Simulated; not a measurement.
Computed results, one entry a study. Some values are withheld and marked by numbers in brackets.

### AlPt (Pt on 50 % of the Al sites, one arrangement): core-level shifts

The cell holds 16 atoms: 8 Pt and 8 Al. Cell: a = 6.937 Å, b = 6.937 Å, c = 6.937 Å, α = 109.5°, β = 109.5°, γ = 109.5°. It derives from Al and Pt. How the cell was made: random alloy; site: Al; solute: Pt; fraction 0.5; sites picked by the rule 'random', which a small cell need not show; lattice typed at the start.; then relaxed.

| Item | Value |
| --- | --- |
| method | DFT, r2SCAN, plane-wave PAW, default files, scalar-relativistic |
| program | unnamed code |
| settings of one run | cutoff 500 eV, 6×6×6 k-mesh, Fermi-Dirac occupations, smearing width 0.08 eV, photon energies (21.2, 100, 150, 1486.7, 5950) eV, gaussian fwhm 0.6 eV, lorentzian fwhm at zero 0.2 eV, sample temperature 77 K, light linear, analyser angle 54.7 deg from the beam (unpolarised) or the polarisation (linear), emission gaussian fwhm 0.8 eV, DOS method Gaussian, paw, PAW set soft 2 |
| cost | 3 runs, 32 min in all on 4 threads of Arm Neoverse V2, shared host (the runs of this entry) |
| notes | Spin–orbit coupling is left out, which matters for the heavy atoms here. |
| spread of the Pt level over the listed sites | [2] |
| spread of the Al level over the listed sites | [1] |
| strongest listed peak within 13 eV of the zero, at 1486.7 eV | 3.5 eV binding, mostly Pt 5d |
| strongest listed peak within 13 eV of the zero, at 21.2 eV | 3.5 eV binding, mostly Pt 5d |
| Pt 5d centre of the filled part | -3.98 eV (9.1 states an atom) |

Q: Give the missing entries.

[1] spread of the Al level over the listed sites (AlPt): 0.17 eV. Over the listed sites the core levels spread as follows: Pt 0.15 eV and Al 0.17 eV.
[2] spread of the Pt level over the listed sites (AlPt): 0.15 eV. Over the listed sites the core levels spread as follows: Pt 0.15 eV and Al 0.17 eV.

[Hosts, paths, dates, database ids (printed as entryN), source tags and the programs' standing remarks are cut or masked in the printed files.]

[Maps of the electrostatic potential energy from the program leave out the sawtooth potential of an applied field or a dipole correction, so their vacuum need not be flat; work functions include it.]
